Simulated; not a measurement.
## SbP (model cell, started as rocksalt type), mode at Γ of 171.9i cm⁻¹, pattern of space group no. 160: energy from the parent against largest atomic shift, fitted and tested on a withheld row

System: SbP (model cell, started as rocksalt type), mode at Γ of 171.9i cm⁻¹, pattern of space group no. 160, 1 Sb and 1 P in the cell. Cell as run: a = 3.929, b = 3.929, c = 3.929 Å, angles 60.0, 60.0, 60.0°, 2 atoms. From the study “SbP (model cell, started as rocksalt type): a soft mode frozen in”.

Method: DFT PBEsol, scalar-relativistic, plane waves, norm-conserving pseudopotentials. Settings shared by all rows: cutoff 1088.46 eV, 12×12×12 k-mesh, Methfessel-Paxton occupations, smearing width 0.15 eV. Each path keeps the symmetry of its pattern, so a lower phase may lie along a pattern not tried. Spin-orbit coupling is left out, which can matter for the heavy elements here. A phonon run warned that its eigensolver left some bands unconverged in a pass. The starting cell was built on a prototype and not taken from a measurement, so the phase need not exist.

Computed values, one withheld:

```
largest atomic shift (Å)  energy from the parent (meV/atom)
                       0                               0.00
                    0.04                              -1.67
                    0.08                              -6.12
                    0.14                             -15.02
                    0.22                                  ?
                    0.32                              13.00
```

Fit the rows given and predict the energy from the parent at largest atomic shift = 0.22 Å.

**Law.** Measured from the parent, where it is zero, the energy is expanded in even powers of the amplitude, as for a mode whose two signs are alike. In symbols, E = c2 u² + c4 u⁴ + c6 u⁶, with energy from the parent in meV/atom.

**Fit.** Least squares on 4 rows gives c2 = -1054.97, c4 = 15482.9 and c6 = -38483.8.

```
largest atomic shift (Å)  computed      fit  computed − fit
                    0.04     -1.67   -1.648          -0.022
                    0.08     -6.12   -6.128           0.008
                    0.14    -15.02  -15.019          -0.001
                    0.32     13.00   12.999           0.001
```

The quadratic term is negative, so the parent is unstable along this mode; the fit's minimum lies at u = 0.2 Å, 19.9 meV/atom down.

**Prediction.** At largest atomic shift = 0.22 Å the law predicts -19.154 meV/atom. The computed value is -17.97 meV/atom, 1.184 above the prediction (6.2 % of it). The row lies between fitted rows, so this is an interpolation.

So the prediction fails: the law follows the fitted rows but not this one.

Wall times in the study that this comes from, which may hold more runs than are used here (PBEsol, SbP, 2 atoms, cutoff 1088.5 eV), all on 4 threads of Arm Neoverse V2, shared host:

| run | k-mesh | q-mesh | runs | wall time |
| --- | --- | --- | --- | --- |
| SCF | 6×6×6 | – | 1 | 0.97 s |
| cell relaxation | 12×12×12 | – | 3 | 8 to 59 s each |
| DFPT phonons | 12×12×12 | – | 1 | 20 s |
| DFPT phonons | 12×12×12 | 4×4×4 | 1 | 16 min |
| SCF | 12×12×12 | – | 12 | 1.6 to 6.8 s each |
| cell relaxation | 14×14×14 | – | 1 | 44 s |
| DFPT phonons | 14×14×14 | – | 1 | 99 s |

[Logs are printed without paths, hosts, clocks, repeated set-up lines and the standing remarks that a program may print on its own settings, such as how far it seeks lower states.]

[Hosts, paths, dates, database ids (printed as entryN), source tags and the programs' standing remarks are cut or masked in the printed files.]
